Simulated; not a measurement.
**Stretching the Cr chain started as a zigzag**

Wanted: energy, moment and open channels of the Cr chain started as a zigzag from 12 % compression to 30 % stretch.

Program: an electronic-structure code. Level of theory: DFT PBE, plane waves, PAW; relaxation of a chain's period, in the first sound run; inputs show where later runs differ. Results are calculated unless marked as measured.

In doubt: warnings of the run leave room for a lower electronic state, so energies may not be the lowest and differences between runs may mislead.

### 1. The structure

The cell holds 2 atoms: 2 Cr. Its edges and angles: a = 9.000 Å, b = 7.500 Å, c = 4.664 Å, α = 90.0°, β = 90.0°, γ = 90.0°. Vacuum lies along a and b. The structure's axis is c.

### 2. Relaxation of atoms and period

Band widths follow the bond lengths, so the chain is relaxed first. The atoms and the third cell vector are free; the box across stays fixed as vacuum. Moments are seeded so that a magnetic state can form if it lies lower. A Fermi-Dirac smearing is set since the result may be a metal. The pressure printed is a third of the stress's trace over the whole box, vacuum included; only the stress along the axis is relaxed.

The input, input.yaml:

```yaml
crystal:
  lattice:
    - [9.0, 0.0, 0.0]
    - [0.0, 7.5, 0.0]
    - [0.0, 0.0, 4.6637291855]
  atoms:
    - { symbol: Cr, position: [0.431118089, 0.5, 0.0], spin: 5.0 }
    - { symbol: Cr, position: [0.568881911, 0.5, 0.5], spin: 5.0 }
magnetization:
  spin_polarized: true
kpoints:
  mp_grid: { grid: [1, 1, 18] }
scf:
  occupations: { method: fermi_dirac, width: 0.05 }
hamiltonian:
  xc: pbe
relax:
  cell: { fix: [a, b, alpha, beta, gamma] }
  max_steps: 60
```

The run is started by

```bash
$ dft run input.yaml --threads 4 --pin off --max-ram 8192MiB --backend cpu --events-out ev --progress --plain --runs-dir out
```

Numbers of over 12 decimals in the logs are rounded to 6 here.

The log of the run:

```text
Engine: dft, aarch64-unknown-linux-gnu
Pseudopotentials: kind: paw
Pseudopotential: Cr, paw, valence charge 14, recommended cutoff 420 eV (normal), Cr.paw
Functional definition: PBE
  parameter kappa = 0.804
  parameter beta = 0.066725
  exchange = pbe_x(kappa = kappa, mu = beta*pi^2/3)
  correlation = pbe_c(beta = beta)
Crystal: 2 atoms, lattice volume = 314.802 Å³
Basis set: ecut = 420 eV, 6133 PW (Γ), exchange–correlation on 128×108×64 points (8 copies of the dense FFT grid, shifted against one another)
Bands: 23, of which v1, the nominal top of the filled ones, is band 14 counted from 1 (13 counted from 0)
Symmetry: 8 space group operations
Space group: Pmma (ITA 51), of the structure as read, at distance tolerance 6.8e-5 Å
Magnetic group: BNS 51.289 (UNI 387), of the structure as read, at distance tolerance 6.8e-5 Å
k-points: 10 of 18
Non-local potential: Cr, projectors of the file, l = 0: 3, l = 1: 2, l = 2: 3, l = 3: 1
PAW form: soft (Blöchl's): semilocal exchange-correlation on the pseudo side does not see the compensation charge
PAW one-centre angular grid: Cr, 590 points (default); XC on 64 Gauss nodes
Initial density: superposition of atomic densities (neutral atoms: chi_scale 0, normalization atom)
Starting moments: Σ|m| = 10 μB on 2 of 2 sites
Initial wavefunctions: pseudopotential atomic-orbital guess
Functional: x = pbe(κ = 0.804, μ = 0.219515), c = pbe(β = 0.066725)
iter 1 solved again at ethr=1.95e-3 eV; its pass at ethr=3.10e-3 eV (dr2=5.46e-1 eV) is discarded
SCF iter   1: F=—  HF=-6748.625696 eV  |F-HF|=—  |Δ(HF+E_count)|=         —  Δρ=6.54e-3 (↑6.54e-3 ↓3.09e-3)  dr2=5.76e-1  dr2_m=2.50e-2  M=10.078 μB ∫|m|=10.080 μB  β_m=0.30  ethr=1.95e-3  ⟨swp⟩=1.0  Hψ=2811  notcnv=0
Mixer restart at iter 1: flushing history
preconditioner: auto → Resta (q_TF=auto, 1.823 Å⁻¹)  ε∞=4.5  [insulator: Δε(μ)=0.150 eV  Ē_g=3.898 eV  σ=0.050 eV  W_gap=0.63  n_scr=38 (ndim 8)  ℏωp=7.2 eV  f_vac=0.651  D(μ)=1.08/eV (n_scr^D=2)  ε∞_Penn≈4.5  vacuum switching on, ρ_ref=1.1e-3 e/Å³]
spin=Collinear: Resta preconditioning applied to the charge; magnetization (m = ρ↑ − ρ↓) channel mixes plain (no charge-response kernel on spin).
SCF iter   2: F=—  HF=-6748.575161 eV  |F-HF|=—  |Δ(HF+E_count)|=   5.05e-2  Δρ=4.75e-3 (↑4.75e-3 ↓2.34e-3)  dr2=3.12e-1  dr2_m=1.29e-2  M=10.079 μB ∫|m|=10.081 μB  β_m=0.65  ethr=1.95e-3  ⟨swp⟩=1.9  Hψ=598  notcnv=0
SCF iter   3: F=—  HF=-6748.543498 eV  |F-HF|=—  |Δ(HF+E_count)|=   3.17e-2  Δρ=1.04e-3 (↑1.04e-3 ↓5.20e-4)  dr2=5.61e-3  dr2_m=9.34e-4  M=10.076 μB ∫|m|=10.078 μB  β_m=0.73  ethr=1.11e-3  ⟨swp⟩=2.2  Hψ=766  notcnv=0
SCF iter   4: F=—  HF=-6748.554447 eV  |F-HF|=—  |Δ(HF+E_count)|=         —  Δρ=1.22e-3 (↑1.22e-3 ↓3.31e-4)  dr2=5.19e-3  dr2_m=1.15e-3  M=10.047 μB ∫|m|=10.049 μB  β_m=0.73  ethr=2.00e-5  ⟨swp⟩=2.2  Hψ=1018  notcnv=0  defer=2
Mixer restart at iter 4: flushing history
SCF iter   5: F=—  HF=-6748.559216 eV  |F-HF|=—  |Δ(HF+E_count)|=   4.77e-3  Δρ=1.10e-3 (↑1.10e-3 ↓2.13e-4)  dr2=4.71e-3  dr2_m=7.26e-4  M=10.058 μB ∫|m|=10.059 μB  β_m=0.58  ethr=1.85e-5  ⟨swp⟩=2.0  Hψ=878  notcnv=0  defer=4
SCF iter   6: F=—  HF=-6748.558171 eV  |F-HF|=—  |Δ(HF+E_count)|=   1.04e-3  Δρ=2.84e-4 (↑2.84e-4 ↓1.62e-4)  dr2=6.71e-4  dr2_m=8.33e-5  M=10.045 μB ∫|m|=10.047 μB  β_m=0.79  ethr=1.68e-5  ⟨swp⟩=2.5  Hψ=790  notcnv=0  defer=4
SCF iter   7: F=—  HF=-6748.559294 eV  |F-HF|=—  |Δ(HF+E_count)|=   1.12e-3  Δρ=2.52e-5 (↑2.52e-5 ↓2.01e-5)  dr2=1.53e-5  dr2_m=4.13e-7  M=10.037 μB ∫|m|=10.039 μB  β_m=0.90  ethr=2.40e-6  ⟨swp⟩=2.5  Hψ=813  notcnv=0  defer=7
SCF iter   8: F=—  HF=-6748.559377 eV  |F-HF|=—  |Δ(HF+E_count)|=   8.27e-5  Δρ=5.34e-6 (↑4.65e-6 ↓5.34e-6)  dr2=4.80e-7  dr2_m=1.55e-8  M=10.037 μB ∫|m|=10.038 μB  β_m=0.94  ethr=5.46e-8  ⟨swp⟩=2.1  Hψ=728  notcnv=0  defer=7
SCF iter   9: F=—  HF=-6748.559377 eV  |F-HF|=—  |Δ(HF+E_count)|=   2.83e-7  Δρ=3.29e-6 (↑3.29e-6 ↓1.35e-6)  dr2=3.80e-8  dr2_m=7.71e-9  M=10.037 μB ∫|m|=10.038 μB  β_m=0.91  ethr=1.72e-9  ⟨swp⟩=2.9  Hψ=791  notcnv=0  defer=7
SCF iter  10: F=-6748.559377 eV  HF=-6748.559377 eV  |F-HF|=2.05e-8  |Δ(HF+E_count)|=   1.41e-7  Δρ=4.27e-7 (↑4.27e-7 ↓3.07e-7)  dr2=1.68e-9  dr2_m=1.52e-10  M=10.037 μB ∫|m|=10.038 μB  ethr=1.36e-10  ⟨swp⟩=1.9  Hψ=1384  notcnv=0
SCF 1 converged in 10 iterations: F = -6748.559377 eV  dr2 = 1.68e-9
  greatest PAW one-centre occupation: 1.000 electrons in one spin orbital (limit 2), on the Cr atom at site 1 (counted from 0), in its partial waves of l = 0
relax step   1: F+E_penalty+E_count = -6748.55937702 eV  Δ(F+E_penalty+E_count) = +0.000e0 eV  max|allowed force component| = 3.310e-1 eV/Å  Δτ_max = 0.0000 Å  P = +0.430 GPa  Ω = 314.802 Å³  fix = [a, b, alpha, beta, gamma]  reactions: a +0.139, b -0.180 GPa  (10 SCF iters, dr2 threshold 1.00e-7 eV, accepted)
Crystal: 2 atoms, lattice volume = 323.597 Å³
Basis set: ecut = 420 eV, 6287 PW (Γ), exchange–correlation on 128×108×64 points (8 copies of the dense FFT grid, shifted against one another)
Initial density: handed on by an earlier stage of this run
Starting moments: Σ|m| = 10 μB on 2 of 2 sites; this step starts from the density that it was given
Initial wavefunctions: those handed on with the density
iter 1 solved again at ethr=7.83e-6 eV; its pass at ethr=3.10e-3 eV (dr2=2.19e-3 eV) is discarded
SCF iter   1: F=—  HF=-6748.603156 eV  |F-HF|=—  |Δ(HF+E_count)|=         —  Δρ=3.45e-3 (↑3.45e-3 ↓3.23e-3)  dr2=2.43e-3  dr2_m=3.25e-2  M=10.070 μB ∫|m|=10.071 μB  β_m=0.30  ethr=7.83e-6  ⟨swp⟩=2.0  Hψ=2615  notcnv=0
preconditioner: auto → Resta (q_TF=auto, 1.814 Å⁻¹)  ε∞=4.9  [insulator: Δε(μ)=0.125 eV  Ē_g=3.622 eV  σ=0.050 eV  W_gap=0.55  n_scr=34 (ndim 8)  ℏωp=7.2 eV  f_vac=0.677  D(μ)=1.28/eV (n_scr^D=4)  ε∞_Penn≈4.9  vacuum switching on, ρ_ref=9.5e-4 e/Å³]
spin=Collinear: Resta preconditioning applied to the charge; magnetization (m = ρ↑ − ρ↓) channel mixes plain (no charge-response kernel on spin).
SCF iter   2: F=—  HF=-6748.610863 eV  |F-HF|=—  |Δ(HF+E_count)|=   7.71e-3  Δρ=2.40e-3 (↑2.40e-3 ↓2.29e-3)  dr2=9.07e-4  dr2_m=1.61e-2  M=10.068 μB ∫|m|=10.070 μB  β_m=0.63  ethr=7.83e-6  ⟨swp⟩=2.0  Hψ=722  notcnv=0
SCF iter   3: F=—  HF=-6748.619153 eV  |F-HF|=—  |Δ(HF+E_count)|=   8.29e-3  Δρ=3.38e-4 (↑3.38e-4 ↓1.38e-4)  dr2=3.15e-4  dr2_m=1.06e-4  M=10.063 μB ∫|m|=10.065 μB  β_m=0.56  ethr=3.24e-6  ⟨swp⟩=2.0  Hψ=901  notcnv=0
SCF iter   4: F=—  HF=-6748.619110 eV  |F-HF|=—  |Δ(HF+E_count)|=   4.33e-5  Δρ=6.54e-5 (↑6.54e-5 ↓2.77e-5)  dr2=2.40e-5  dr2_m=5.11e-6  M=10.062 μB ∫|m|=10.064 μB  β_m=0.78  ethr=1.13e-6  ⟨swp⟩=2.0  Hψ=813  notcnv=0
[...]
relax step   9: F+E_penalty+E_count = -6748.69116757 eV  Δ(F+E_penalty+E_count) = -1.418e-4 eV  max|allowed force component| = 6.475e-4 eV/Å  Δτ_max = 0.0067 Å  P = -0.071 GPa  Ω = 357.279 Å³  energy of the carried Pulay correction = -1.758e-4 eV  fix = [a, b, alpha, beta, gamma]  reactions: a -0.046, b -0.167 GPa  (10 SCF iters, accepted)
iter 1 solved again at ethr=1.11e-6 eV; its pass at ethr=3.10e-3 eV (dr2=3.10e-4 eV) is discarded
SCF iter   1: F=—  HF=-6748.687086 eV  |F-HF|=—  |Δ(HF+E_count)|=         —  Δρ=7.43e-5 (↑7.43e-5 ↓3.07e-5)  dr2=2.00e-5  dr2_m=1.77e-6  M=10.126 μB ∫|m|=10.128 μB  β_m=0.65  ethr=1.11e-6  ⟨swp⟩=3.2  Hψ=3320  notcnv=0
preconditioner: auto → Resta (q_TF=auto, 1.785 Å⁻¹)  ε∞=4.5  [insulator: Δε(μ)=0.162 eV  Ē_g=3.646 eV  σ=0.050 eV  W_gap=0.53  n_scr=34 (ndim 8)  ℏωp=6.8 eV  f_vac=0.691  D(μ)=1.93/eV (n_scr^D=4)  ε∞_Penn≈4.5  vacuum switching on, ρ_ref=9.6e-4 e/Å³]
spin=Collinear: Resta preconditioning applied to the charge; magnetization (m = ρ↑ − ρ↓) channel mixes plain (no charge-response kernel on spin).
SCF iter   2: F=—  HF=-6748.690342 eV  |F-HF|=—  |Δ(HF+E_count)|=   3.26e-3  Δρ=3.07e-5 (↑3.07e-5 ↓1.06e-5)  dr2=1.83e-6  dr2_m=4.32e-7  M=10.125 μB ∫|m|=10.127 μB  β_m=0.44  ethr=7.15e-8  ⟨swp⟩=3.0  Hψ=835  notcnv=0
SCF iter   3: F=—  HF=-6748.690761 eV  |F-HF|=—  |Δ(HF+E_count)|=   4.19e-4  Δρ=1.83e-5 (↑1.83e-5 ↓7.63e-6)  dr2=6.56e-7  dr2_m=1.17e-7  M=10.125 μB ∫|m|=10.127 μB  β_m=0.55  ethr=6.55e-9  ⟨swp⟩=3.0  Hψ=831  notcnv=0
SCF iter   4: F=—  HF=-6748.691166 eV  |F-HF|=—  |Δ(HF+E_count)|=   4.05e-4  Δρ=1.01e-5 (↑1.01e-5 ↓4.15e-6)  dr2=7.52e-7  dr2_m=3.85e-8  M=10.125 μB ∫|m|=10.127 μB  β_m=0.78  ethr=2.34e-9  ⟨swp⟩=3.0  Hψ=843  notcnv=0
SCF iter   5: F=—  HF=-6748.691370 eV  |F-HF|=—  |Δ(HF+E_count)|=   2.04e-4  Δρ=3.07e-6 (↑3.07e-6 ↓1.48e-6)  dr2=2.85e-7  dr2_m=3.10e-9  M=10.125 μB ∫|m|=10.127 μB  β_m=0.89  ethr=2.34e-9  ⟨swp⟩=3.0  Hψ=836  notcnv=0
SCF iter   6: F=—  HF=-6748.691405 eV  |F-HF|=—  |Δ(HF+E_count)|=   3.56e-5  Δρ=1.01e-6 (↑1.01e-6 ↓4.85e-7)  dr2=2.14e-8  dr2_m=6.45e-10  M=10.126 μB ∫|m|=10.128 μB  β_m=0.94  ethr=1.02e-9  ⟨swp⟩=3.0  Hψ=787  notcnv=0
SCF iter   7: F=—  HF=-6748.691406 eV  |F-HF|=—  |Δ(HF+E_count)|=   9.74e-7  Δρ=3.06e-7 (↑3.06e-7 ↓1.79e-7)  dr2=2.11e-9  dr2_m=5.43e-11  M=10.125 μB ∫|m|=10.128 μB  β_m=0.97  ethr=7.64e-11  ⟨swp⟩=2.5  Hψ=632  notcnv=0
SCF iter   8: F=—  HF=-6748.691406 eV  |F-HF|=—  |Δ(HF+E_count)|=   1.49e-8  Δρ=8.19e-8 (↑8.19e-8 ↓5.71e-8)  dr2=1.76e-10  dr2_m=5.17e-12  M=10.125 μB ∫|m|=10.127 μB  β_m=0.99  ethr=7.53e-12  ⟨swp⟩=2.9  Hψ=617  notcnv=0
SCF iter   9: F=—  HF=-6748.691347 eV  |F-HF|=—  |Δ(HF+E_count)|=   5.94e-5  Δρ=5.94e-7 (↑5.94e-7 ↓2.57e-7)  dr2=6.00e-9  dr2_m=3.03e-10  M=10.125 μB ∫|m|=10.127 μB  β_m=0.99  ethr=1.00e-12  ⟨swp⟩=4.3  Hψ=1128  notcnv=0
SCF iter  10: F=—  HF=-6748.691347 eV  |F-HF|=—  |Δ(HF+E_count)|=  8.60e-10  Δρ=5.95e-7 (↑5.95e-7 ↓2.55e-7)  dr2=5.86e-9  dr2_m=3.07e-10  M=10.125 μB ∫|m|=10.127 μB  β_m=0.99  ethr=1.00e-12  ⟨swp⟩=1.0  Hψ=460  notcnv=0
SCF iter  11: F=—  HF=-6748.691347 eV  |F-HF|=—  |Δ(HF+E_count)|=  1.79e-10  Δρ=5.85e-7 (↑5.85e-7 ↓2.55e-7)  dr2=6.04e-9  dr2_m=2.87e-10  M=10.125 μB ∫|m|=10.127 μB  β_m=1.00  ethr=1.00e-12  ⟨swp⟩=1.9  Hψ=509  notcnv=0
SCF iter  12: F=—  HF=-6748.691347 eV  |F-HF|=—  |Δ(HF+E_count)|=   9.46e-9  Δρ=5.14e-7 (↑5.14e-7 ↓2.58e-7)  dr2=5.28e-9  dr2_m=1.67e-10  M=10.125 μB ∫|m|=10.128 μB  β_m=0.93  ethr=1.00e-12  ⟨swp⟩=2.4  Hψ=718  notcnv=0
SCF iter  13: F=—  HF=-6748.691347 eV  |F-HF|=—  |Δ(HF+E_count)|=   1.26e-8  Δρ=6.19e-7 (↑6.19e-7 ↓2.58e-7)  dr2=6.37e-9  dr2_m=3.30e-10  M=10.125 μB ∫|m|=10.127 μB  β_m=0.97  ethr=1.00e-12  ⟨swp⟩=2.6  Hψ=793  notcnv=0
SCF iter  14: F=—  HF=-6748.691347 eV  |F-HF|=—  |Δ(HF+E_count)|=   2.93e-8  Δρ=4.15e-7 (↑4.15e-7 ↓2.13e-7)  dr2=3.36e-9  dr2_m=1.13e-10  M=10.125 μB ∫|m|=10.128 μB  β_m=0.98  ethr=1.00e-12  ⟨swp⟩=2.8  Hψ=754  notcnv=0
SCF iter  15: F=—  HF=-6748.691347 eV  |F-HF|=—  |Δ(HF+E_count)|=   2.65e-8  Δρ=1.88e-7 (↑1.88e-7 ↓9.34e-8)  dr2=7.75e-10  dr2_m=2.13e-11  M=10.125 μB ∫|m|=10.127 μB  β_m=0.86  ethr=1.00e-12  ⟨swp⟩=3.0  Hψ=861  notcnv=0
SCF iter  16: F=—  HF=-6748.691347 eV  |F-HF|=—  |Δ(HF+E_count)|=   8.83e-9  Δρ=3.38e-8 (↑3.38e-8 ↓2.23e-8)  dr2=1.67e-11  dr2_m=8.18e-13  M=10.125 μB ∫|m|=10.127 μB  β_m=0.87  ethr=1.00e-12  ⟨swp⟩=3.9  Hψ=839  notcnv=0
SCF iter  17: F=-6748.691347 eV  HF=-6748.691347 eV  |F-HF|=1.91e-11  |Δ(HF+E_count)|=  2.54e-10  Δρ=1.06e-8 (↑1.06e-8 ↓7.73e-9)  dr2=1.93e-12  dr2_m=9.98e-14  M=10.125 μB ∫|m|=10.127 μB  ethr=1.00e-12  ⟨swp⟩=3.5  Hψ=1637  notcnv=0
SCF 10 converged in 17 iterations: F = -6748.691347 eV  dr2 = 1.93e-12
relax step  10: F+E_penalty+E_count = -6748.69134699 eV  Δ(F+E_penalty+E_count) = -1.794e-4 eV  max|allowed force component| = 6.356e-4 eV/Å  Δτ_max = 0.0000 Å  P = -0.071 GPa  Ω = 357.279 Å³  fix = [a, b, alpha, beta, gamma]  reactions: a -0.047, b -0.167 GPa  stress off target by 1.33e-3 GPa on what of the cell is left free  SCF on the basis re-selected at this cell (its energy is not comparable with the rows above)  (17 SCF iters)
basis re-selected at this cell: Δ(F+E_penalty+E_count) = -1.794e-4 eV, ΔP = -0.000 GPa vs the last step (what re-selecting the basis moved, of the pressure what is left beyond the Pulay correction that the steps carried, after the strain that the cell walked since its last selection, with what the two solves' SCF thresholds leave and, on support functions, any second-order correction that the steps lacked; it is no m [...]
WARN: an SCF from antiferromagnetic starting moments (-5.00, 5.00 Bohr magnetons, atom by atom) was not made, by what the run has read of turns of its moments that order reads lower: the deck asks for what bars it, or types moments that do (magnetization.spin_polarized, in the input reference, names some of the keys), or the run goes by scf.lower_state_search: light, the default, which as a rule tries one only behind [...]
SCF converged after 17 iterations
Magnetization: 10.1255 μB (19.0627 up, 8.9373 down)
Absolute magnetization: 10.1275 μB (∫|ρ↑−ρ↓|)
Spin contamination: 0.0053 ħ² per cell (⟨S²⟩ above its minimum at these occupations)
Per-site moments (μB) at R_I (Å): [(4.194143, 1.145082), (4.194143, 1.145082)]
Free energy (F): -6748.691347 eV
Harris-Foulkes:  -6748.691347 eV  (|F-HF|=1.91e-11)
Internal energy: -6748.674830 eV  (E = F + TS)
E sigma→0 (E₀):  -6748.683089 eV
Entropy (-TS):   -0.016517 eV (-8.258 meV/atom)
Fermi energy:    -2.089168 eV
--- Per-component energies (eV) ---
  E_band       = -848.269011
  E_kinetic    = 681.664285
  E_local      = -7616.066657  (includes V_loc(G=0)·N_el)
  E_nonlocal   = 180.058637
  E_hartree    = 3377.194753
  E_xc         = -269.254645
  E_vxc        = -342.483192  (∫ρ·V_xc dr)
  E_paw        = -2407.532990  (= ΣΔE_a)
  E_vpaw       = -505.832334  (= ΣTr[D̂ρ^β])
  E_aug_tail   = 0.000764  (compensation charges beyond the density's cutoff)
  E_ewald      = -694.738976
  E_smearing   = -0.016517  (= −TS)
  E_closure    = 0.000000  (closes the sum)
  Σ components = -6748.691347   (vs F -6748.691347, Δ=0.00e0)
--- Forces (eV/Å), atoms counted from 1 ---
  atom   1  Cr    -0.00063565    -0.00000000     0.00000000
  atom   2  Cr     0.00063565     0.00000000    -0.00000000
  max |Σ_I F_I| component: 1.62e-27 eV/Å
--- Stress (GPa, compression-positive) ---
       -0.046726      -0.000000       0.000000
       -0.000000      -0.167476      -0.000000
        0.000000      -0.000000       0.001325
  P = ⅓ Tr σ = -0.0710 GPa (-0.710 kbar)
--- Relaxed structure (8 steps of the walk, 8 accepted, 2 SCFs on fresh bases) ---
  F+E_penalty+E_count = -6748.69134699 eV   max|allowed force component| = 6.356e-4 eV/Å   (the final SCF, on the basis selected at the relaxed cell)
  cell:  # Å, volume = 357.2786 Å³
    - [9.0, 0, 0]
    - [0, 7.5, 0]
    - [0, 0, 5.293017]
  atoms:
    - { symbol: Cr, position: [0.453455, 0.5, 0.0] }
    - { symbol: Cr, position: [0.546545, 0.5, 0.5] }
```

It took 24 s on 4 threads of Arm Neoverse V2, shared host; peak memory 0.66 GiB.

Relaxation path:

```
step  energy less that of the first step (eV)  largest force component (eV/Å)  pressure (GPa)  volume (Å³)
   1                                   0.0000                          0.3310            0.43       314.80
   2                                  -0.0598                          0.0038            0.08       323.60
   3                                  -0.0813                          0.1049           -0.03       332.03
   4                                  -0.1132                          0.0676           -0.07       345.09
   5                                  -0.1173                          0.0667           -0.02       350.97
   6                                  -0.1195                          0.0030           -0.08       351.25
  7*                                  -0.1291                          0.0041           -0.02       351.25
   8                                  -0.1316                          0.0058           -0.05       355.77
   9                                  -0.1318                          0.0006           -0.07       357.28
 10*                                  -0.1320                          0.0006           -0.07       357.28
```

Relaxation steps marked * repeat the geometry before them on a plane-wave basis chosen anew for their cell, so energy and pressure can jump there.

The run keeps the 8 symmetry operations that it works with, so distortions that break them were not tested.

```
cell as run  before  after   change
      c (Å)   4.664  5.293  +13.5 %
```

The atoms that moved most (Å, along periodic axes as changes of fractional coordinates times the final cell, across vacuum about the mean position):

```
atom      dx     dy     dz  length
 Cr1   0.201  0.000  0.000   0.201
 Cr2  -0.201  0.000  0.000   0.201
```

Final coordinates:

```
Cr
1.0
     9.00000    0.00000    0.00000
     0.00000    7.50000    0.00000
     0.00000    0.00000    5.29302
Cr
2
Direct
  0.45346 0.50000 0.00000
  0.54654 0.50000 0.50000
```

This step gave:

* energy at zero smearing: -6748.6831 eV
* total moment: 10.13 μB
* absolute moment: 10.13 μB
* cell length along the wire: 5.293 Å

Site moment by atom:

```
atom  site moment (μB)
 Cr1              4.19
 Cr2              4.19
```

The cell's length comes to 5.293 Å with an absolute moment of 10.13 μB a cell. That is +13 % against the start, more than a small adjustment.

The cell grew by 13.5 % in its periodic edges. From the first step to the last the energy fell by 0.132 eV, across changes of basis, and the largest move was 0.20 Å (Cr1 and 1 other atom alike).

[end of part 1 of 4]

[Logs are printed without paths, hosts, clocks, repeated set-up lines and the standing remarks that a program may print on its own settings, such as how far it seeks lower states.]

[Hosts, paths, dates, database ids (printed as entryN), source tags and the programs' standing remarks are cut or masked in the printed files.]
